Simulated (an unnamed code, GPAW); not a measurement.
# A 8-layer slab of Y(0001): work function by functional and basis

How far do functional and basis move the work function of a 8-layer slab of Y(0001)?

Main program and level: GPAW 26.7.0 and the unnamed code; GPAW, PAW setups; slab in vacuum, in the first sound run; inputs show where later runs differ.

This is a report of a sequence of runs, with most program output left out.

## Step 1: Starting point

The cell holds 8 atoms: 8 Y. Cell: a = 3.650 Å, b = 3.650 Å, c = 38.070 Å, α = 90.0°, β = 90.0°, γ = 60.0°. Vacuum lies along c.

## Step 2: Relaxation

The atoms are relaxed first, since the surface dipole, and with it the work function, follows the positions of the outer layers. The lowest 4 atoms are held at bulk positions and keep their forces.

run.py

```python
import json
import numpy as np
from ase import Atoms
from ase.constraints import FixAtoms
from ase.optimize import BFGS
from gpaw import GPAW, PW

slab = Atoms(
    ['Y', 'Y', 'Y', 'Y', 'Y', 'Y', 'Y', 'Y'],
    positions=[
        [3.65000, 2.10733, 9.00000],
        [0.00000, 0.00000, 11.86707],
        [3.65000, 2.10733, 14.73415],
        [0.00000, 0.00000, 17.60122],
        [3.65000, 2.10733, 20.46830],
        [0.00000, 0.00000, 23.33538],
        [3.65000, 2.10733, 26.20245],
        [0.00000, 0.00000, 29.06952]],
    cell=[[3.65, 0.0, 0.0], [1.825, 3.16099, 0.0], [0.0, 0.0, 38.06952]],
    pbc=[True, True, False])

slab.calc = GPAW(mode=PW(400), xc='PBE', kpts={'size': (10, 10, 1), 'gamma': True},
                 occupations={'name': 'fermi-dirac', 'width': 0.1}, nbands='160%',
                 convergence={'density': 0.0001}, maxiter=200,
                 poissonsolver={'dipolelayer': 'xy'},
                 symmetry={'tolerance': 1e-3, 'extra_ids': [1, 1, 1, 1, 0, 0, 0, 0]}, txt='slab.txt')
result = {}
slab.set_constraint(FixAtoms([0, 1, 2, 3]))
path = []
opt = BFGS(slab, maxstep=0.2)
opt.attach(lambda: path.append((slab.get_potential_energy(), slab.positions.tolist(), slab.get_forces().tolist())))
result['relaxed'] = bool(opt.run(fmax=0.05, steps=30))
result['path'] = path
energy = slab.get_potential_energy()
fermi = slab.calc.get_fermi_level()
v = slab.calc.get_electrostatic_potential().mean((0, 1)) - fermi
n = slab.calc.get_pseudo_density().mean((0, 1))
L = slab.cell[2, 2]
z = np.arange(len(v)) * L / len(v)
low, high = slab.positions[:, 2].min(), slab.positions[:, 2].max()
below, above = np.interp([low - 6.8, high + 6.8], z, v)
slopes = [np.interp(x, z, np.gradient(v, z)) for x in (low - 6.8, high + 6.8)]
eps = np.array([[slab.calc.get_eigenvalues(k, s) for k in range(len(slab.calc.get_ibz_k_points()))]
                for s in range(slab.calc.get_number_of_spins())]) - fermi
top, bottom = eps[eps < 0].max(), eps[eps > 0].min()
dipole = slab.get_dipole_moment()[2]
print(f'energy {energy:.4f} eV, Fermi level {fermi:.4f} eV, dipole {dipole:.5f} e A')
print(f'potential 6.8 A off the faces, from the Fermi level: lower {below:.4f} eV, upper {above:.4f} eV')
print(f'slope of the potential there: lower {slopes[0]:.5f}, upper {slopes[1]:.5f} eV/A')
print(f'nearest levels on the mesh: {top:.4f} and {bottom:.4f} eV')
print('magnetic moment', round(slab.get_magnetic_moment(), 3))
result.update(energy=energy, fermi=fermi, dipole=dipole, below=below, above=above, slopes=slopes, edges=[top, bottom],
              z=z.tolist(), v=v.tolist(), n=n.tolist(), positions=slab.positions.tolist(),
              forces=slab.get_forces(apply_constraint=False).tolist(), moments=slab.get_magnetic_moments().tolist())
json.dump(result, open('result.json', 'w'))
```

On the command line:

```
$ OMP_NUM_THREADS=1 OPENBLAS_NUM_THREADS=1 python run.py
```

It took 22 min on 1 thread of Arm Neoverse V2, shared host; peak memory 0.4 GiB.

Step by step:

| step | energy less that of the first step (eV) | largest force (eV/Å) |
| --- | --- | --- |
| 1 | 0.0000 | 0.1814 |
| 2 | -0.0008 | 0.1682 |
| 3 | -0.0067 | 0.0464 |

The atoms that moved most (Å):

| atom | dx | dy | dz | length |
| --- | --- | --- | --- | --- |
| Y8 | 0.000 | 0.000 | -0.042 | 0.042 |
| Y7 | 0.000 | 0.000 | 0.041 | 0.041 |
| Y6 | 0.000 | 0.000 | -0.008 | 0.008 |

Final coordinates:

```xyz
8
Lattice="3.6500 0.0000 0.0000 1.8250 3.1610 0.0000 0.0000 0.0000 38.0695" Properties=species:S:1:pos:R:3
Y     3.6500    2.1073    9.0000
Y     0.0000    0.0000   11.8671
Y     3.6500    2.1073   14.7341
Y     0.0000    0.0000   17.6012
Y     3.6500    2.1073   20.4683
Y     0.0000    0.0000   23.3273
Y     3.6500    2.1073   26.2430
Y     0.0000    0.0000   29.0280
```

Numbers from this step:

```
dipole along the normal                    : 0.001162 e·Å
levels nearest the Fermi level on the mesh : -0.01988, 0.002595 eV from the Fermi level
upper work function                        : 3.354 eV
lower work function                        : 3.374 eV
```

The electrostatic potential energy of an electron (without an applied field's), less the Fermi level, planar mean oscillates, so the rows of the table below give means over windows of 2.86 Å about each position, cut where the curve ends. Its maxima inside the range that stand out by 2 % of the span (Å: eV): 10.4: 0.889, 13.3: 0.760, 16.1: 0.721, 19.0: 0.794, 21.9: 0.779, 24.7: 0.895, 27.6: 0.647. Its minima: 9.0: -17.7, 11.8: -17.3, 14.7: -17.3, 17.6: -17.3, 20.4: -17.2, 23.4: -17.3, 26.3: -16.9, 29.1: -17.6.

Electrostatic potential energy of an electron (without an applied field's), less the Fermi level, planar mean against z; means over each step:

z (Å), electrostatic potential energy of an electron (without an applied field's), less the Fermi level, planar mean (eV) and a bar from the least value:
```
     1.43        3.4 ##############################
     4.29        3.4 ##############################
     7.15        0.5 #####################
    10.01       -6.4 #
    12.87       -6.4 #
    15.73       -6.3 #
    18.59       -6.4 #
    21.45       -6.4 #
    24.31       -6.2 #
    27.17       -6.6 
    30.03       -4.9 #####
    32.89        3.3 ##############################
    35.75        3.4 ##############################
```

The pseudo valence density, planar mean oscillates, so the rows of the table below give means over windows of 2.75 Å about each position, cut where the curve ends. Its maxima inside the range that stand out by 2 % of the span (Å: e/Å³): 9.1: 0.769, 11.8: 0.794, 14.8: 0.780, 17.6: 0.789, 20.5: 0.789, 23.3: 0.783, 26.2: 0.795, 29.0: 0.788. Its minima: 10.4: 0.103, 13.3: 0.0997, 16.1: 0.102, 19.0: 0.100, 22.0: 0.103, 24.7: 0.0958, 27.7: 0.110.

Pseudo valence density, planar mean against z; means over each step:

| z (Å) | pseudo valence density, planar mean (e/Å³) |
| --- | --- |
| 1.38 | 0 |
| 4.12 | 1.8e-4 |
| 6.88 | 0.0329 |
| 9.62 | 0.339 |
| 12.38 | 0.340 |
| 15.12 | 0.341 |
| 17.88 | 0.342 |
| 20.62 | 0.342 |
| 23.38 | 0.342 |
| 26.12 | 0.343 |
| 28.88 | 0.340 |
| 31.62 | 0.0124 |
| 34.38 | 7.0e-5 |

The relaxation lowered the energy of the cell by 0.00672 eV (energies extrapolated to zero smearing; the optimiser's log prints free energies). The largest force left on a free atom is 0.046 eV/Å.

## Step 3: The slab's potential

With the geometry fixed, the planar mean of the potential gives the vacuum level on each side.

run.py: that of step 2 with these lines changed.

```diff
@@ -3,4 +3,2 @@
 from ase import Atoms
-from ase.constraints import FixAtoms
-from ase.optimize import BFGS
 from gpaw import GPAW, PW
@@ -14,6 +12,6 @@
         [0.00000, 0.00000, 17.60122],
-        [3.65000, 2.10733, 20.46830],
-        [0.00000, 0.00000, 23.33538],
-        [3.65000, 2.10733, 26.20245],
-        [0.00000, 0.00000, 29.06952]],
+        [3.65000, 2.10733, 20.46832],
+        [0.00000, 0.00000, 23.32732],
+        [3.65000, 2.10733, 26.24298],
+        [0.00000, 0.00000, 29.02802]],
     cell=[[3.65, 0.0, 0.0], [1.825, 3.16099, 0.0], [0.0, 0.0, 38.06952]],
@@ -23,12 +21,6 @@
                  occupations={'name': 'fermi-dirac', 'width': 0.1}, nbands='160%',
-                 convergence={'density': 0.0001}, maxiter=200,
+                 convergence={'density': 1e-05}, maxiter=200,
                  poissonsolver={'dipolelayer': 'xy'},
-                 symmetry={'tolerance': 1e-3, 'extra_ids': [1, 1, 1, 1, 0, 0, 0, 0]}, txt='slab.txt')
+                 symmetry={'tolerance': 1e-3}, txt='slab.txt')
 result = {}
-slab.set_constraint(FixAtoms([0, 1, 2, 3]))
-path = []
-opt = BFGS(slab, maxstep=0.2)
-opt.attach(lambda: path.append((slab.get_potential_energy(), slab.positions.tolist(), slab.get_forces().tolist())))
-result['relaxed'] = bool(opt.run(fmax=0.05, steps=30))
-result['path'] = path
 energy = slab.get_potential_energy()
```

Wall time 11 min (1 thread); peak memory 0.39 GiB.

This step gave:

| Item | Value |
| --- | --- |
| dipole along the normal | 0.001317 e·Å |
| levels nearest the Fermi level on the mesh | -0.01981, 0.002637 eV from the Fermi level |

The electrostatic potential energy of an electron (without an applied field's), less the Fermi level, planar mean oscillates, so the rows of the table below give means over windows of 2.86 Å about each position, cut where the curve ends. Its maxima inside the range that stand out by 2 % of the span (Å: eV): 10.4: 0.889, 13.3: 0.759, 16.1: 0.720, 19.0: 0.794, 21.9: 0.780, 24.7: 0.896, 27.6: 0.648. Its minima: 9.0: -17.7, 11.8: -17.3, 14.7: -17.3, 17.6: -17.3, 20.4: -17.2, 23.4: -17.3, 26.3: -16.9, 29.1: -17.6.

The electrostatic potential energy of an electron (without an applied field's), less the Fermi level, planar mean by z; means over each step:

z (Å), electrostatic potential energy of an electron (without an applied field's), less the Fermi level, planar mean (eV) and a bar from the least value:
```
     1.43        3.4 ##############################
     4.29        3.4 ##############################
     7.15        0.5 #####################
    10.01       -6.4 #
    12.87       -6.4 #
    15.73       -6.3 #
    18.59       -6.4 #
    21.45       -6.4 #
    24.31       -6.2 #
    27.17       -6.6 
    30.03       -4.9 #####
    32.89        3.3 ##############################
    35.75        3.4 ##############################
```

The pseudo valence density, planar mean oscillates, so the rows of the table below give means over windows of 2.75 Å about each position, cut where the curve ends. Its maxima inside the range that stand out by 2 % of the span (Å: e/Å³): 9.1: 0.769, 11.8: 0.794, 14.8: 0.780, 17.6: 0.789, 20.5: 0.789, 23.3: 0.783, 26.2: 0.795, 29.0: 0.788. Its minima: 10.4: 0.103, 13.3: 0.0997, 16.1: 0.102, 19.0: 0.100, 22.0: 0.103, 24.7: 0.0958, 27.7: 0.110.

Table of pseudo valence density, planar mean by z; means over each step:

(Unchanged from step 2.)

Force by atom:

| atom | x (eV/Å) | y (eV/Å) | z (eV/Å) | size |
| --- | --- | --- | --- | --- |
| Y1 | 0.000 | 0.000 | 0.176 | 0.176 |
| Y2 | 0.000 | 0.000 | -0.177 | 0.177 |
| Y3 | 0.000 | 0.000 | 0.036 | 0.036 |
| Y4 | 0.000 | 0.000 | -0.001 | 0.001 |
| Y5 | 0.000 | 0.000 | -0.010 | 0.010 |
| Y6 | 0.000 | 0.000 | 0.046 | 0.046 |
| Y7 | 0.000 | 0.000 | -0.044 | 0.044 |
| Y8 | 0.000 | 0.000 | -0.028 | 0.028 |

The potential is flat to 1.3e-4 eV/Å where it is read, so the vacuum is wide enough.

## Step 4: Self-consistent run: xc = "revPBE"

The same geometry under revPBE, to see how far the functional moves the levels against the vacuum.

run.py: that of step 3 with these lines changed.

```diff
@@ -19,3 +19,3 @@
 
-slab.calc = GPAW(mode=PW(400), xc='PBE', kpts={'size': (10, 10, 1), 'gamma': True},
+slab.calc = GPAW(mode=PW(400), xc='revPBE', kpts={'size': (10, 10, 1), 'gamma': True},
                  occupations={'name': 'fermi-dirac', 'width': 0.1}, nbands='160%',
```

The job ended after 12 min (1 thread; peak memory 0.39 GiB).

Numbers from this step:

```yaml
dipole_along_the_normal: 0.001344 e·Å
levels_nearest_the_fermi_level_on_the_mesh: -0.01764, 0.002625 eV from the Fermi level
upper_work_function: 3.260 eV
lower_work_function: 3.280 eV
```

The electrostatic potential energy of an electron (without an applied field's), less the Fermi level, planar mean oscillates, so the rows of the table below give means over windows of 2.86 Å about each position, cut where the curve ends. Its maxima inside the range that stand out by 2 % of the span (Å: eV): 10.4: 0.821, 13.3: 0.692, 16.1: 0.653, 19.0: 0.727, 21.9: 0.713, 24.7: 0.829, 27.6: 0.580. Its minima: 9.0: -17.8, 11.8: -17.3, 14.7: -17.4, 17.6: -17.3, 20.4: -17.3, 23.4: -17.4, 26.3: -16.9, 29.1: -17.6.

Electrostatic potential energy of an electron (without an applied field's), less the Fermi level, planar mean against z; means over each step:

| z (Å) | electrostatic potential energy of an electron (without an applied field's), less the Fermi level, planar mean (eV) |
| --- | --- |
| 1.43 | 3.28 |
| 4.29 | 3.27 |
| 7.15 | 0.382 |
| 10.01 | -6.43 |
| 12.87 | -6.44 |
| 15.73 | -6.40 |
| 18.59 | -6.43 |
| 21.45 | -6.45 |
| 24.31 | -6.26 |
| 27.17 | -6.66 |
| 30.03 | -4.99 |
| 32.89 | 3.19 |
| 35.75 | 3.26 |

The pseudo valence density, planar mean oscillates, so the rows of the table below give means over windows of 2.75 Å about each position, cut where the curve ends. Its maxima inside the range that stand out by 2 % of the span (Å: e/Å³): 9.1: 0.769, 11.8: 0.794, 14.8: 0.780, 17.6: 0.789, 20.5: 0.789, 23.3: 0.783, 26.2: 0.795, 29.0: 0.788. Its minima: 10.4: 0.103, 13.3: 0.0999, 16.1: 0.102, 19.0: 0.100, 22.0: 0.103, 24.7: 0.0959, 27.7: 0.110.

Pseudo valence density, planar mean against z; means over each step:

(Unchanged from step 2.)

Force by atom:

| atom | x (eV/Å) | y (eV/Å) | z (eV/Å) | size |
| --- | --- | --- | --- | --- |
| Y1 | 0.000 | 0.000 | 0.089 | 0.089 |
| Y2 | 0.000 | 0.000 | -0.170 | 0.170 |
| Y3 | 0.000 | 0.000 | 0.035 | 0.035 |
| Y4 | 0.000 | 0.000 | 0.000 | 0.000 |
| Y5 | 0.000 | 0.000 | -0.011 | 0.011 |
| Y6 | 0.000 | 0.000 | 0.052 | 0.052 |
| Y7 | 0.000 | 0.000 | -0.057 | 0.057 |
| Y8 | 0.000 | 0.000 | 0.063 | 0.063 |

The upper face's work function is 3.260 eV, against 3.354 eV in the first plane-wave PBE run at this geometry.

## Step 5: Self-consistent run: xc = "LDA"

The same geometry under LDA, to see how far the functional moves the levels against the vacuum.

run.py: that of step 4 with these lines changed.

```diff
@@ -19,3 +19,3 @@
 
-slab.calc = GPAW(mode=PW(400), xc='revPBE', kpts={'size': (10, 10, 1), 'gamma': True},
+slab.calc = GPAW(mode=PW(400), xc='LDA', kpts={'size': (10, 10, 1), 'gamma': True},
                  occupations={'name': 'fermi-dirac', 'width': 0.1}, nbands='160%',
```

The job ended after 12 min (1 thread; peak memory 0.4 GiB).

Numbers from this step:

```yaml
dipole_along_the_normal: 0.001076 e·Å
levels_nearest_the_fermi_level_on_the_mesh: -0.01975, 0.001908 eV from the Fermi level
upper_work_function: 3.517 eV
lower_work_function: 3.533 eV
```

The electrostatic potential energy of an electron (without an applied field's), less the Fermi level, planar mean oscillates, so the rows of the table below give means over windows of 2.86 Å about each position, cut where the curve ends. Its maxima inside the range that stand out by 2 % of the span (Å: eV): 10.4: 1.12, 13.3: 0.990, 16.1: 0.954, 19.0: 1.03, 21.9: 1.01, 24.7: 1.12, 27.6: 0.886. Its minima: 9.0: -17.5, 11.8: -17.0, 14.7: -17.1, 17.6: -17.0, 20.4: -17.0, 23.4: -17.1, 26.3: -16.6, 29.1: -17.3.

The electrostatic potential energy of an electron (without an applied field's), less the Fermi level, planar mean by z; means over each step:

z (Å), electrostatic potential energy of an electron (without an applied field's), less the Fermi level, planar mean (eV) and a bar from the least value:
```
     1.43        3.5 ##############################
     4.29        3.5 ##############################
     7.15        0.7 #####################
    10.01       -6.1 #
    12.87       -6.1 #
    15.73       -6.1 #
    18.59       -6.1 #
    21.45       -6.1 #
    24.31       -6.0 #
    27.17       -6.3 
    30.03       -4.7 #####
    32.89        3.5 ##############################
    35.75        3.5 ##############################
```

The upper face's work function is 3.517 eV, against 3.354 eV in the first plane-wave PBE run at this geometry.

## Step 6: Self-consistent run: xc = "RPBE"

The same geometry under RPBE, to see how far the functional moves the levels against the vacuum.

run.py: that of step 5 with these lines changed.

```diff
@@ -19,3 +19,3 @@
 
-slab.calc = GPAW(mode=PW(400), xc='LDA', kpts={'size': (10, 10, 1), 'gamma': True},
+slab.calc = GPAW(mode=PW(400), xc='RPBE', kpts={'size': (10, 10, 1), 'gamma': True},
                  occupations={'name': 'fermi-dirac', 'width': 0.1}, nbands='160%',
```

It took 12 min on 1 thread; peak memory 0.39 GiB.

This step gave:

```
dipole along the normal                    : 0.001384 e·Å
levels nearest the Fermi level on the mesh : -0.01657, 0.002689 eV from the Fermi level
upper work function                        : 3.254 eV
lower work function                        : 3.274 eV
```

The electrostatic potential energy of an electron (without an applied field's), less the Fermi level, planar mean oscillates, so the rows of the table below give means over windows of 2.86 Å about each position, cut where the curve ends. Its maxima inside the range that stand out by 2 % of the span (Å: eV): 10.4: 0.797, 13.3: 0.667, 16.1: 0.628, 19.0: 0.702, 21.9: 0.689, 24.7: 0.804, 27.6: 0.556. Its minima: 9.0: -17.8, 11.8: -17.4, 14.7: -17.4, 17.6: -17.4, 20.4: -17.3, 23.4: -17.4, 26.3: -16.9, 29.1: -17.6.

The electrostatic potential energy of an electron (without an applied field's), less the Fermi level, planar mean by z; means over each step:

| z (Å) | electrostatic potential energy of an electron (without an applied field's), less the Fermi level, planar mean (eV) |
| --- | --- |
| 1.43 | 3.27 |
| 4.29 | 3.26 |
| 7.15 | 0.361 |
| 10.01 | -6.46 |
| 12.87 | -6.47 |
| 15.73 | -6.42 |
| 18.59 | -6.45 |
| 21.45 | -6.48 |
| 24.31 | -6.28 |
| 27.17 | -6.68 |
| 30.03 | -5.01 |
| 32.89 | 3.18 |
| 35.75 | 3.25 |

The upper face's work function is 3.254 eV, against 3.354 eV in the first plane-wave PBE run at this geometry.

## Step 7: Real-space grid: mode = "fd"

A real-space grid is a second complete basis, so it checks the plane-wave result.

run.py: that of step 6 with these lines changed.

```diff
@@ -3,3 +3,3 @@
 from ase import Atoms
-from gpaw import GPAW, PW
+from gpaw import GPAW
 
@@ -19,3 +19,3 @@
 
-slab.calc = GPAW(mode=PW(400), xc='RPBE', kpts={'size': (10, 10, 1), 'gamma': True},
+slab.calc = GPAW(mode='fd', h=0.18, xc='PBE', kpts={'size': (10, 10, 1), 'gamma': True},
                  occupations={'name': 'fermi-dirac', 'width': 0.1}, nbands='160%',
```

Run time: 36 min. Hardware: 1 thread; peak memory 1.5 GiB.

Numbers from this step:

- dipole along the normal: 0.001251 e·Å
- levels nearest the Fermi level on the mesh: -0.01988, 0.002612 eV from the Fermi level
- upper work function: 3.354 eV
- lower work function: 3.373 eV

The upper face's work function is 3.354 eV, against 3.354 eV in the first plane-wave PBE run at this geometry.

## Step 8: Atomic orbitals: mode = "lcao"

Atom-centred orbitals end a few angstrom from the surface, which tests how much the density's tail matters.

run.py: that of step 7 with these lines changed.

```diff
@@ -19,4 +19,4 @@
 
-slab.calc = GPAW(mode='fd', h=0.18, xc='PBE', kpts={'size': (10, 10, 1), 'gamma': True},
-                 occupations={'name': 'fermi-dirac', 'width': 0.1}, nbands='160%',
+slab.calc = GPAW(mode='lcao', basis='dzp', h=0.18, xc='PBE', kpts={'size': (10, 10, 1), 'gamma': True},
+                 occupations={'name': 'fermi-dirac', 'width': 0.1}, nbands='120%',
                  convergence={'density': 1e-05}, maxiter=200,
```

Wall time 35 min (1 thread); peak memory 0.58 GiB.

This step gave:

* dipole along the normal: 0.001331 e·Å
* levels nearest the Fermi level on the mesh: -0.02051, 7.44e-4 eV from the Fermi level
* upper work function: 3.315 eV
* lower work function: 3.336 eV

The electrostatic potential energy of an electron (without an applied field's), less the Fermi level, planar mean oscillates, so the rows of the table below give means over windows of 2.87 Å about each position, cut where the curve ends. Its maxima inside the range that stand out by 2 % of the span (Å: eV): 10.4: 0.914, 13.4: 0.690, 16.2: 0.781, 19.0: 0.776, 21.8: 0.704, 24.8: 0.894, 27.7: 0.629. Its minima: 9.0: -17.7, 11.9: -17.3, 14.7: -17.4, 17.7: -17.0, 20.5: -17.4, 23.3: -17.4, 26.3: -17.0, 29.0: -17.6.

Table of electrostatic potential energy of an electron (without an applied field's), less the Fermi level, planar mean by z; means over each step:

| z (Å) | electrostatic potential energy of an electron (without an applied field's), less the Fermi level, planar mean (eV) |
| --- | --- |
| 1.44 | 3.34 |
| 4.30 | 3.33 |
| 7.17 | 0.343 |
| 10.04 | -6.46 |
| 12.91 | -6.36 |
| 15.78 | -6.39 |
| 18.65 | -6.40 |
| 21.52 | -6.42 |
| 24.39 | -6.20 |
| 27.26 | -6.69 |
| 30.13 | -4.37 |
| 33.00 | 3.27 |
| 35.88 | 3.31 |

The upper face's work function is 3.315 eV, against 3.354 eV in the first plane-wave PBE run at this geometry.

## Step 9: All levels side by side

Times are for 1 thread of Arm Neoverse V2, shared host. The runs compared:

| no. | run | upper work function (eV) | lower work function (eV) | time | memory (GiB) |
| --- | --- | --- | --- | --- | --- |
| 1 | pw | 3.354 | 3.374 | 11 min | 0.39 |
| 2 | revPBE | 3.260 | 3.280 | 12 min | 0.39 |
| 3 | LDA | 3.517 | 3.533 | 12 min | 0.4 |
| 4 | RPBE | 3.254 | 3.274 | 12 min | 0.39 |
| 5 | fd | 3.354 | 3.373 | 36 min | 1.5 |
| 6 | lcao | 3.315 | 3.336 | 35 min | 0.58 |

(Part 1 of 2 ends here.)

[Logs are printed without paths, hosts, clocks, repeated set-up lines and the standing remarks that a program may print on its own settings, such as how far it seeks lower states.]

[Hosts, paths, dates, database ids (printed as entryN), source tags and the programs' standing remarks are cut or masked in the printed files.]
